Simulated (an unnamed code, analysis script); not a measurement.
## 1 ML Cr on Rh(111), fcc site, 1 substrate layer: how near to magnetism: cost of one run

unnamed code; unnamed-code DFT, two collinear spin channels, from typed moments; LDA, PAW set soft_1; PAW set soft_1. The cell holds 2 atoms.

input.yaml

```yaml
crystal:
  lattice:
    - [2.683965, 0.0, 0.0]
    - [-1.341983, 2.324382, 0.0]
    - [0.0, 0.0, 16.115081]
  atoms:
    - { symbol: Rh, position: [0.0, 0.0, 0.434376] }
    - { symbol: Cr, position: [0.666667, 0.333333, 0.565624], spin: 2.5 }
magnetization:
  spin_polarized: true
kpoints:
  mp_grid: { grid: [23, 23, 1] }
hamiltonian:
  xc: lda
  pseudopotentials: { kind: paw, paw: { folder: soft_1 }, xc_functional: pbe }
scf:
  occupations: { method: fermi_dirac, width: 0.1 }
  max_iter: 120
  convergence: { dr2_threshold: 1.0e-08 }
  lower_state_search: "off"
basis:
  ecutwfc: 420.0
```

On the command line:

```
> dft run input.yaml --threads 2 --pin off --max-ram 5120MiB --backend cpu --events-out ev --progress --plain --runs-dir out
```

For reference, a run of the same kind (2 atoms, 10 k-points, 21 bands, 2,027 plane waves and two spins; 29 SCF cycles) took 7.3 s and 0.33 GiB on the same hardware.

Q: Estimate wall time and peak memory on 2 threads of Arm Neoverse V1, shared host.

A cutoff of 420 eV is a sphere of radius 10.5 Å⁻¹, so a cell of 101 Å³ holds about V·G³/6π² = 1,965 plane waves. Symmetry cuts the 23×23×1 mesh from 529 to 56 points. The run has 56 k-points, 21 bands, 2,027 plane waves and two spins. Taking the work of a cycle as k-points × spins × bands × plane waves, that is 5.6 times the reference, or 41 s at the reference's 29 cycles. The run needed 30 SCF cycles, which makes it about 42 s. One copy of the wavefunctions takes 0.071 GiB at 16 bytes a coefficient, against 0.013 GiB in the reference; grids, projectors and work arrays come on top. Measured: about 34 s, with a peak of 0.52 GiB. The estimate holds within 25 %.

[Logs and program files are shortened in this print: banners, set-up blocks, solver, clock and traceback lines can be left out without a mark of their own.]

[Logs are printed without paths, hosts, clocks, repeated set-up lines and the standing remarks that a program may print on its own settings, such as how far it seeks lower states.]

[Hosts, paths, dates, database ids (printed as entryN), source tags and the programs' standing remarks are cut or masked in the printed files.]
